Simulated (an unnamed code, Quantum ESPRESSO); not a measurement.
# hBN, 2 layers, AA' stacking against a metal electrode: the electrode's level over the Fermi level at a withheld member of a series

Method. Quantum ESPRESSO 7.5, PBE, GBRV ultrasoft. The slab is relaxed neutral under PBE-D3(BJ), then held. ESM with bc3: vacuum below and a metal electrode about 6 Å above the top atoms. Fermi-Dirac smearing of 0.004 Ry and a dense mesh. Charges are set per cell from the starting area. The series steps the charge of the slab (positive: electrons removed).

| charge of the slab | electrode's level over the Fermi level (eV) |
| --- | --- |
| 1 ×10¹³ e/cm² | 6.635 |
| 2 ×10¹³ e/cm² | 7.574 |
| 3 ×10¹³ e/cm² | 8.493 |
| 4.5 ×10¹³ e/cm² | 9.864 |
| 6 ×10¹³ e/cm² | 11.230 |
| 7 ×10¹³ e/cm² | 12.140 |

**Question.** What is the electrode's level over the Fermi level at 8 ×10¹³ e/cm²?

**Fit.** The rows at 6 ×10¹³ e/cm² and 7 ×10¹³ e/cm² give a slope of (12.140 − (11.230))/(7 − (6)) = 0.91, so a straight line gives 13.050 eV. A parabola through these and the row at 4.5 ×10¹³ e/cm² gives 13.049 eV.

**Check.** 13.051 eV. The line misses by −0.001 and the parabola by −0.002 eV. Both misses are under 5 % of the step from the nearer row.

**Limits.** Vacuum fills the gap; ions don't answer the charge; added electrons can spill towards the electrode at the most negative charges. Members without a usable value, or on the other side of zero field or charge, are not listed.

Measured cost of this study's runs, whether or not they are used above (Quantum ESPRESSO's pw.x, SCF, PBE, BN, 4 atoms, k-mesh 36×36×1, cutoff 40 Ry): 10 runs, 24 to 35 s each, on 4 MPI ranks of AMD EPYC 7B13 (Zen 3), shared host.
